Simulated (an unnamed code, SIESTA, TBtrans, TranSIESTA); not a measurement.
**two Pb(100) faces with their outer planes 3.3 Å apart: electron transport**

Aim: how much does the transmission of two Pb(100) faces with their outer planes 3.3 Å apart hang on the level of theory? The current runs along the third cell vector; the first and last atoms are layers of the leads.

Method: PBE, numerical atomic orbitals (DZP), PseudoDojo norm-conserving files converted to PSML; other levels are named step by step, in the first sound run; inputs show where later runs differ, in SIESTA 5.4.2, TranSIESTA 5.4.2, TBtrans 5.4.2 and the unnamed code.

Report form: the programs' logs are mostly left out.

## Step 1: The structure

The cell holds 12 atoms: 12 Pb. Its edges and angles: a = 3.557 Å, b = 3.557 Å, c = 30.965 Å, α = 90.0°, β = 90.0°, γ = 90.0°. Regions: left electrode layer, 4 atoms (4 Pb); scattering region, 4 atoms (4 Pb); right electrode layer, 4 atoms (4 Pb). The structure's axis is c.

As a file:

```xyz
12
Lattice="3.5567 0.0000 0.0000 0.0000 3.5567 0.0000 0.0000 0.0000 30.9650" Properties=species:S:1:pos:R:3 pbc="T T T"
Pb    0.0000    0.0000    1.2575
Pb    1.7784    1.7784    3.7725
Pb    0.0000    0.0000    6.2875
Pb    1.7784    1.7784    8.8025
Pb    0.0000    0.0000   11.3175
Pb    1.7784    1.7784   13.8325
Pb    0.0000    0.0000   17.1325
Pb    1.7784    1.7784   19.6475
Pb    0.0000    0.0000   22.1625
Pb    1.7784    1.7784   24.6775
Pb    0.0000    0.0000   27.1925
Pb    1.7784    1.7784   29.7075
```

## Step 2: Bulk run of the lead

First the electrode alone: a periodic run of one principal layer, saved for the self-energies. Its Fermi level is the reference for all that follows.

The input, ELEC.fdf:

```
SystemLabel ELEC
NumberOfAtoms 4
NumberOfSpecies 1
%block ChemicalSpeciesLabel
  1 82 Pb
%endblock ChemicalSpeciesLabel
LatticeConstant 1.0 Ang
%block LatticeVectors
  3.556747 0.000000 0.000000
  0.000000 3.556747 0.000000
  0.000000 0.000000 10.060000
%endblock LatticeVectors
AtomicCoordinatesFormat Ang
%block AtomicCoordinatesAndAtomicSpecies
  0.000000 0.000000 1.257500 1
  1.778374 1.778374 3.772500 1
  0.000000 0.000000 6.287500 1
  1.778374 1.778374 8.802500 1
%endblock AtomicCoordinatesAndAtomicSpecies
XC.Functional GGA
XC.Authors PBE
PAO.BasisSize DZP
PAO.EnergyShift 0.01 Ry
PAO.SplitNorm 0.15
Mesh.Cutoff 250 Ry
ElectronicTemperature 300 K
Spin non-polarized
MaxSCFIterations 200
SCF.MustConverge true
SCF.DM.Tolerance 0.0001
SCF.H.Tolerance 0.001 eV
SCF.Mixer.Method Pulay
SCF.Mixer.Weight 0.05
SCF.Mixer.History 10
WriteMullikenPop 1
%block kgrid.MonkhorstPack
  8 0 0 0.0
  0 8 0 0.0
  0 0 10 0.0
%endblock kgrid.MonkhorstPack
Diag.ParallelOverK true
TS.HS.Save true
TS.DE.Save true
```

On the command line:

```sh
OMP_NUM_THREADS=1 mpirun -n 4 siesta ELEC.fdf > dzp.lead.out
```

This step gave:

```yaml
free_energy: -7657.5761 eV
fermi_energy: -3.232 eV
orbitals: 72
largest_coupling_past_the_next_principal_layer: 0 eV
```

SIESTA lists orbital radii in bohr. The longest on the lead's atoms, 7.64 bohr, is 4.04 Å, so two such orbitals overlap up to 8.09 Å; the nearest atoms of layers two apart are 12.82 Å apart. The projectors of the pseudopotentials let the Hamiltonian reach a little farther than the overlap.

The open system couples each principal layer to its neighbours alone. The stored Hamiltonian has no element past the next layer.

## Step 3: The junction at zero bias, case PBE, DZP

This step: PBE, numerical atomic orbitals (DZP), PseudoDojo norm-conserving files converted to PSML; open system by non-equilibrium Green functions (TranSIESTA 5.4.2).

Now the junction itself. A periodic cycle gives a start, then the density is found from Green functions with open boundaries, summed on a complex contour that starts below the deepest valence shell.

The input, DEV.fdf:

```
SystemLabel DEV
NumberOfAtoms 12
NumberOfSpecies 1
%block ChemicalSpeciesLabel
  1 82 Pb
%endblock ChemicalSpeciesLabel
LatticeConstant 1.0 Ang
%block LatticeVectors
  3.556747 0.000000 0.000000
  0.000000 3.556747 0.000000
  0.000000 0.000000 30.965000
%endblock LatticeVectors
AtomicCoordinatesFormat Ang
%block AtomicCoordinatesAndAtomicSpecies
  0.000000 0.000000 1.257500 1
  1.778374 1.778374 3.772500 1
  0.000000 0.000000 6.287500 1
  1.778374 1.778374 8.802500 1
  0.000000 0.000000 11.317500 1
  1.778374 1.778374 13.832500 1
  0.000000 0.000000 17.132500 1
  1.778374 1.778374 19.647500 1
  0.000000 0.000000 22.162500 1
  1.778374 1.778374 24.677500 1
  0.000000 0.000000 27.192500 1
  1.778374 1.778374 29.707500 1
%endblock AtomicCoordinatesAndAtomicSpecies
XC.Functional GGA
XC.Authors PBE
PAO.BasisSize DZP
PAO.EnergyShift 0.01 Ry
PAO.SplitNorm 0.15
Mesh.Cutoff 250 Ry
ElectronicTemperature 300 K
Spin non-polarized
MaxSCFIterations 200
SCF.MustConverge true
SCF.DM.Tolerance 0.002
SCF.H.Tolerance 0.03 eV
TS.SCF.DM.Tolerance 0.0001
TS.SCF.H.Tolerance 2.205e-04 Ry
SCF.Mixer.Method Pulay
SCF.Mixer.Weight 0.05
SCF.Mixer.History 10
WriteMullikenPop 1
%block kgrid.MonkhorstPack
  8 0 0 0.0
  0 8 0 0.0
  0 0 2 0.0
%endblock kgrid.MonkhorstPack
%block TS.Elecs
  Left
  Right
%endblock TS.Elecs
%block TS.Elec.Left
  HS ELEC.TSHS
  DM-init bulk
  chemical-potential Left
  semi-inf-direction -A3
  electrode-position 1
  bulk true
  Eta 0.0001 eV
  Out-of-core true
  tbt.Out-of-core false
%endblock TS.Elec.Left
%block TS.Elec.Right
  HS ELEC.TSHS
  DM-init bulk
  chemical-potential Right
  semi-inf-direction +A3
  electrode-position end -1
  bulk true
  Eta 0.0001 eV
  Out-of-core true
  tbt.Out-of-core false
%endblock TS.Elec.Right
%block TS.ChemPots
  Left
  Right
%endblock TS.ChemPots
%block TS.ChemPot.Left
  mu V/2
  contour.eq
    begin
      C-Left
      T-Left
    end
%endblock TS.ChemPot.Left
%block TS.Contour.C-Left
  part circle
  from -40.0 eV + V/2 to -10 kT + V/2
  points 25
  method g-legendre
%endblock TS.Contour.C-Left
%block TS.Contour.T-Left
  part tail
  from prev to inf
  points 10
  method g-fermi
%endblock TS.Contour.T-Left
%block TS.ChemPot.Right
  mu -V/2
  contour.eq
    begin
      C-Right
      T-Right
    end
%endblock TS.ChemPot.Right
%block TS.Contour.C-Right
  part circle
  from -40.0 eV - V/2 to -10 kT - V/2
  points 25
  method g-legendre
%endblock TS.Contour.C-Right
%block TS.Contour.T-Right
  part tail
  from prev to inf
  points 10
  method g-fermi
%endblock TS.Contour.T-Right
TS.Elecs.Neglect.Principal true
TS.Contours.Eq.Pole 2.5 eV
%block TS.Contours.nEq
  neq
%endblock TS.Contours.nEq
%block TS.Contour.nEq.neq
  part line
  from -|V|/2 - 5 kT to |V|/2 + 5 kT
  delta 0.02 eV
  method mid-rule
%endblock TS.Contour.nEq.neq
Diag.ParallelOverK true
SaveElectrostaticPotential true
DM.UseSaveDM true
SolutionMethod transiesta
TS.Voltage 0 eV
TS.SCF.dQ.Converge false
TS.Contours.nEq.Eta 0.005 eV
```

On the command line:

```sh
OMP_NUM_THREADS=1 mpirun -n 4 siesta DEV.fdf > dzp.scf0.out
```

Numbers from this step:

- orbitals: 216
- excess charge of the open region: 1.67e-4 e

The open region is not held to a fixed charge; it ends 1.7e-4 electron over neutrality, which is small.

## Step 4: Transmission at zero bias, case PBE, DZP

This step: PBE, numerical atomic orbitals (DZP), PseudoDojo norm-conserving files converted to PSML; open system by non-equilibrium Green functions (TBtrans 5.4.2).

T(E) comes from the Green function of the saved Hamiltonian with both leads attached, energy by energy.

The input, TBT.fdf:

```
TS.Voltage 0 eV
%block TBT.k
  14 0 0 0.0
  0 14 0 0.0
  0 0 1 0.0
%endblock TBT.k
%block TBT.Contour.line
  from -1.02 eV to 1.02 eV
  delta 0.04 eV
  method mid-rule
%endblock TBT.Contour.line
TBT.T.Bulk true
TBT.DOS.Gf true
TBT.T.Eig 0
TBT.Elecs.Eta 0.0001 eV
%include DEV.fdf
```

On the command line:

```sh
OMP_NUM_THREADS=1 mpirun -n 4 tbtrans TBT.fdf > dzp.tbt0.out
```

This step gave:

- transmission at the Fermi level: 1.101
- open channels of the lead: 1.505
- conductance: 1.099 G₀
- conductance per area: 6.73e14 S/m²

One spin. Transmission against energy, zero at the Fermi level:

energy (eV), transmission and a bar from the least value:
```
   -1.000       0.82 
   -0.920       0.88 ####
   -0.880       0.90 #####
   -0.800       0.90 #####
   -0.720       0.89 #####
   -0.640       0.88 ####
   -0.600       0.92 ######
   -0.520       0.94 ########
   -0.440       0.93 ########
   -0.360       0.96 #########
   -0.320       0.98 ###########
   -0.240       0.97 ##########
   -0.160       1.04 ###############
   -0.120       1.07 #################
   -0.040       1.09 ##################
    0.000       1.10 ###################
    0.040       1.11 ###################
    0.120       1.08 #################
    0.160       1.12 ####################
    0.240       1.13 #####################
    0.320       1.13 ####################
    0.360       1.12 ####################
    0.440       1.11 ###################
    0.520       1.13 #####################
    0.600       1.15 ######################
    0.640       1.16 #######################
    0.720       1.19 #########################
    0.800       1.19 #########################
    0.880       1.21 ##########################
    0.920       1.23 ###########################
    1.000       1.27 ##############################
```

At the mean Fermi level; k in fractions of b1, b2. Transmission by k, the first 40 of 100 rows:

| k1 | k2 | weight | t |
| --- | --- | --- | --- |
| -0.4286 | 0 | 0.0102 | 0.9781 |
| -0.3571 | 0 | 0.0102 | 1.499 |
| -0.2857 | 0 | 0.0102 | 1.451 |
| -0.2143 | 0 | 0.0102 | 1.23 |
| -0.1429 | 0 | 0.0102 | 0.9927 |
| -0.07143 | 0 | 0.0102 | 0.9803 |
| 0 | 0 | 0.005102 | 0.9713 |
| 0.5 | 0 | 0.005102 | 6.24e-9 |
| -0.4286 | 0.07143 | 0.0102 | 0.9807 |
| -0.3571 | 0.07143 | 0.0102 | 1.507 |
| -0.2857 | 0.07143 | 0.0102 | 1.459 |
| -0.2143 | 0.07143 | 0.0102 | 1.231 |
| -0.1429 | 0.07143 | 0.0102 | 0.9966 |
| -0.07143 | 0.07143 | 0.0102 | 0.9867 |
| 0 | 0.07143 | 0.0102 | 0.9803 |
| 0.07143 | 0.07143 | 0.0102 | 0.9867 |
| 0.1429 | 0.07143 | 0.0102 | 0.9966 |
| 0.2143 | 0.07143 | 0.0102 | 1.231 |
| 0.2857 | 0.07143 | 0.0102 | 1.459 |
| 0.3571 | 0.07143 | 0.0102 | 1.507 |
| 0.4286 | 0.07143 | 0.0102 | 0.9807 |
| 0.5 | 0.07143 | 0.0102 | 4.66e-9 |
| -0.4286 | 0.1429 | 0.0102 | 0.9868 |
| -0.3571 | 0.1429 | 0.0102 | 1.533 |
| -0.2857 | 0.1429 | 0.0102 | 1.49 |
| -0.2143 | 0.1429 | 0.0102 | 1.257 |
| -0.1429 | 0.1429 | 0.0102 | 0.9998 |
| -0.07143 | 0.1429 | 0.0102 | 0.9966 |
| 0 | 0.1429 | 0.0102 | 0.9927 |
| 0.07143 | 0.1429 | 0.0102 | 0.9966 |
| 0.1429 | 0.1429 | 0.0102 | 0.9998 |
| 0.2143 | 0.1429 | 0.0102 | 1.257 |
| 0.2857 | 0.1429 | 0.0102 | 1.49 |
| 0.3571 | 0.1429 | 0.0102 | 1.533 |
| 0.4286 | 0.1429 | 0.0102 | 0.9868 |
| 0.5 | 0.1429 | 0.0102 | 2.15e-9 |
| -0.4286 | 0.2143 | 0.0102 | 3.15e-8 |
| -0.3571 | 0.2143 | 0.0102 | 1.434 |
| -0.2857 | 0.2143 | 0.0102 | 1.378 |
| -0.2143 | 0.2143 | 0.0102 | 1.221 |

Mulliken DOS an atom, one spin over height of the atomic layer and energy from the Fermi level.

Ten even steps from '_' (0.215 states/eV) to '@' (0.383 states/eV), each cell a mean:
```
--####--
::@@@@::
--@@@@--
++%%%%++
==####==
--####--
__====__
__====__
__====__
__++++__
__++++__
__****__
::%%%%::
..++++..
__====__
__====__
..====..
..++++..
..++++..
..====..
::++++::
__::::__
```
Columns: height of the atomic layer (Å) from 11.3 to 19.6 (not evenly spaced); rows upwards: energy from the Fermi level (eV) from -1 to 1.

One spin. The open channels of the lead by energy, zero at the Fermi level:

| energy (eV) | open channels of the lead |
| --- | --- |
| -1.000 | 1.18 |
| -0.920 | 1.38 |
| -0.880 | 1.38 |
| -0.800 | 1.34 |
| -0.720 | 1.32 |
| -0.640 | 1.38 |
| -0.600 | 1.42 |
| -0.520 | 1.46 |
| -0.440 | 1.46 |
| -0.360 | 1.48 |
| -0.320 | 1.48 |
| -0.240 | 1.52 |
| -0.160 | 1.55 |
| -0.120 | 1.50 |
| -0.040 | 1.50 |
| 0.000 | 1.50 |
| 0.040 | 1.50 |
| 0.120 | 1.46 |
| 0.160 | 1.50 |
| 0.240 | 1.50 |
| 0.320 | 1.50 |
| 0.360 | 1.51 |
| 0.440 | 1.62 |
| 0.520 | 1.64 |
| 0.600 | 1.76 |
| 0.640 | 1.76 |
| 0.720 | 1.80 |
| 0.800 | 1.80 |
| 0.880 | 1.74 |
| 0.920 | 1.74 |
| 1.000 | 1.78 |

One spin; device region. Table of density of states, device by energy, zero at the Fermi level; read off at these points:

| energy (eV) | density of states, device (states/eV) |
| --- | --- |
| -1.000 | 0.914 |
| -0.920 | 1.12 |
| -0.880 | 1.16 |
| -0.800 | 1.04 |
| -0.720 | 1.03 |
| -0.640 | 1.07 |
| -0.600 | 1.14 |
| -0.520 | 1.07 |
| -0.440 | 1.04 |
| -0.360 | 1.04 |
| -0.320 | 1.01 |
| -0.240 | 1.05 |
| -0.160 | 1.29 |
| -0.120 | 1.16 |
| -0.040 | 1.09 |
| 0.000 | 1.08 |
| 0.040 | 1.07 |
| 0.120 | 0.993 |
| 0.160 | 1.09 |
| 0.240 | 1.02 |
| 0.320 | 1.02 |
| 0.360 | 1.05 |
| 0.440 | 1.06 |
| 0.520 | 1.35 |
| 0.600 | 1.26 |
| 0.640 | 1.26 |
| 0.680 | 1.37 |
| 0.720 | 1.27 |
| 0.800 | 1.30 |
| 0.840 | 1.53 |
| 0.880 | 1.22 |
| 0.920 | 1.18 |
| 1.000 | 1.27 |

The conductance is 1.10 G0. By hand: With G0 = 2e²/h = 77.48 µS, G = 1.10 × 77.48 µS = 85.1 µS, a resistance of 11.7 kΩ a cell. Per area that is a resistance of 0.00149 Ω µm², or 0.400 fΩ m² once the contact resistance of the lead's 1.504 channels (thermal mean) is taken off.

## Step 5: The same cell by plane waves

This step: PBE, plane waves with PAW; transmission by layers (unnamed code).

Plane waves have no basis tied to the atoms, so this run checks the orbital bases from outside. It uses PAW potentials and a periodic cell whose end atoms stand for the leads. Level: PBE, plane waves with PAW; transmission by layers.

The input, input.yaml:

```yaml
crystal:
  lattice:
    - [3.5567471094, 0.0, 0.0]
    - [0.0, 3.5567471094, 0.0]
    - [0.0, 0.0, 30.965]
  atoms:
    - { symbol: Pb, position: [0.0, 0.0, 0.0406103665] }
    - { symbol: Pb, position: [0.5, 0.5, 0.1218310996] }
    - { symbol: Pb, position: [0.0, 0.0, 0.2030518327] }
    - { symbol: Pb, position: [0.5, 0.5, 0.2842725658] }
    - { symbol: Pb, position: [0.0, 0.0, 0.3654932989] }
    - { symbol: Pb, position: [0.5, 0.5, 0.446714032] }
    - { symbol: Pb, position: [0.0, 0.0, 0.553285968] }
    - { symbol: Pb, position: [0.5, 0.5, 0.6345067011] }
    - { symbol: Pb, position: [0.0, 0.0, 0.7157274342] }
    - { symbol: Pb, position: [0.5, 0.5, 0.7969481673] }
    - { symbol: Pb, position: [0.0, 0.0, 0.8781689004] }
    - { symbol: Pb, position: [0.5, 0.5, 0.9593896335] }
kpoints:
  mp_grid: { grid: [8, 8, 1] }
hamiltonian:
  xc: pbe
scf:
  occupations: { method: fermi_dirac, width: 0.05 }
output:
  transmission: { leads: [[0, 2]], e_range: [-1.0, 1.0], de: 0.04, kmesh: [14, 14] }
  write_potential: true
  write_density: true
  volumetric_format: npy
```

On the command line:

```sh
dft run input.yaml --threads 4 --pin off --max-ram 8192MiB --backend cpu --events-out ev --progress --plain --runs-dir out
```

It took 47 s on 4 threads; peak memory 1.3 GiB; 3 min of CPU time.

Numbers from this step:

```
free energy                     : -142876.8611 eV
transmission at the Fermi level : 1.105
```

One spin. Table of transmission by energy, zero at the Fermi level:

| energy (eV) | transmission |
| --- | --- |
| -1.000 | 0.831 |
| -0.920 | 0.881 |
| -0.800 | 0.900 |
| -0.720 | 0.903 |
| -0.600 | 0.929 |
| -0.520 | 0.948 |
| -0.440 | 0.945 |
| -0.320 | 0.983 |
| -0.240 | 0.977 |
| -0.160 | 1.05 |
| -0.040 | 1.10 |
| 0.000 | 1.10 |
| 0.040 | 1.11 |
| 0.160 | 1.13 |
| 0.240 | 1.13 |
| 0.320 | 1.13 |
| 0.440 | 1.12 |
| 0.520 | 1.11 |
| 0.600 | 1.16 |
| 0.720 | 1.20 |
| 0.800 | 1.19 |
| 0.920 | 1.24 |
| 0.960 | 1.26 |
| 1.000 | 1.24 |

One spin. The open channels of the lead by energy, zero at the Fermi level:

| energy (eV) | open channels of the lead |
| --- | --- |
| -1.000 | 1.18 |
| -0.920 | 1.38 |
| -0.880 | 1.38 |
| -0.800 | 1.34 |
| -0.720 | 1.34 |
| -0.640 | 1.38 |
| -0.600 | 1.42 |
| -0.520 | 1.46 |
| -0.440 | 1.46 |
| -0.360 | 1.48 |
| -0.320 | 1.48 |
| -0.240 | 1.46 |
| -0.160 | 1.51 |
| -0.120 | 1.51 |
| -0.040 | 1.51 |
| 0.000 | 1.51 |
| 0.040 | 1.51 |
| 0.120 | 1.51 |
| 0.160 | 1.51 |
| 0.240 | 1.51 |
| 0.320 | 1.52 |
| 0.360 | 1.56 |
| 0.440 | 1.62 |
| 0.520 | 1.60 |
| 0.600 | 1.76 |
| 0.640 | 1.76 |
| 0.720 | 1.80 |
| 0.800 | 1.80 |
| 0.880 | 1.74 |
| 0.920 | 1.74 |
| 1.000 | 1.78 |

The transmission at the Fermi level is 1.10.

The transmission at the Fermi level comes to 1.10.

## Step 6: The junction at zero bias, case basis SZ

This step: PBE, numerical atomic orbitals (SZ), PseudoDojo norm-conserving files converted to PSML; open system by non-equilibrium Green functions (TranSIESTA 5.4.2).

Changed here: basis SZ. A smaller basis is cheaper as a rule and a larger one more complete; the conductance shows what that is worth. The electrode was run again at this level first.

Edit DEV.fdf of step 3 so:

```diff
@@ -29,3 +29,3 @@
 XC.Authors PBE
-PAO.BasisSize DZP
+PAO.BasisSize SZ
 PAO.EnergyShift 0.01 Ry
```

On the command line:

```sh
OMP_NUM_THREADS=1 mpirun -n 4 siesta DEV.fdf > sz.scf0.out
```

The open region is not held to a fixed charge; it ends 0.0033 electron under neutrality, which is small.

## Step 7: T(E) at 0 V, case basis SZ

This step: PBE, numerical atomic orbitals (SZ), PseudoDojo norm-conserving files converted to PSML; open system by non-equilibrium Green functions (TBtrans 5.4.2).

TBT.fdf is that of step 4.

On the command line:

```sh
OMP_NUM_THREADS=1 mpirun -n 4 tbtrans TBT.fdf > sz.tbt0.out
```

One spin. The transmission by energy, zero at the Fermi level:

| energy (eV) | transmission |
| --- | --- |
| -1.000 | 0.883 |
| -0.920 | 0.916 |
| -0.880 | 0.921 |
| -0.800 | 0.898 |
| -0.720 | 0.886 |
| -0.640 | 0.931 |
| -0.600 | 0.945 |
| -0.520 | 0.960 |
| -0.440 | 0.994 |
| -0.360 | 0.996 |
| -0.320 | 0.996 |
| -0.240 | 1.01 |
| -0.160 | 1.07 |
| -0.120 | 1.09 |
| -0.040 | 1.10 |
| 0.000 | 1.11 |
| 0.040 | 1.11 |
| 0.120 | 1.16 |
| 0.160 | 1.13 |
| 0.240 | 1.13 |
| 0.320 | 1.14 |
| 0.360 | 1.11 |
| 0.440 | 1.11 |
| 0.520 | 1.13 |
| 0.600 | 1.15 |
| 0.640 | 1.15 |
| 0.720 | 1.18 |
| 0.760 | 1.19 |
| 0.800 | 1.15 |
| 0.880 | 1.19 |
| 0.920 | 1.19 |
| 1.000 | 1.24 |

The conductance is 1.11 G0, 0.96 % over that of the case PBE, DZP. Per area that is a resistance of 0.00147 Ω µm², or 0.389 fΩ m² once the contact resistance of the lead's 1.508 channels (thermal mean) is taken off.

## Step 8: The junction at zero bias, case basis TZP, energy shift 0.002 Ry

This step: PBE, numerical atomic orbitals (TZP), PseudoDojo norm-conserving files converted to PSML; open system by non-equilibrium Green functions (TranSIESTA 5.4.2).

Changed here: basis TZP, energy shift 0.002 Ry. A smaller basis is cheaper as a rule and a larger one more complete; the conductance shows what that is worth. The electrode was run again at this level first.

Edit DEV.fdf of step 6 so:

```diff
@@ -29,4 +29,4 @@
 XC.Authors PBE
-PAO.BasisSize SZ
-PAO.EnergyShift 0.01 Ry
+PAO.BasisSize TZP
+PAO.EnergyShift 0.002 Ry
 PAO.SplitNorm 0.15
```

On the command line:

```sh
OMP_NUM_THREADS=1 mpirun -n 4 siesta DEV.fdf > long.scf0.out
```

The open region is not held to a fixed charge; it ends 2.3e-4 electron over neutrality, which is small.

(Part 1 of 2 ends here.)

[Logs are printed without paths, hosts, clocks, repeated set-up lines and the standing remarks that a program may print on its own settings, such as how far it seeks lower states.]

[Hosts, paths, dates, database ids (printed as entryN), source tags and the programs' standing remarks are cut or masked in the printed files.]
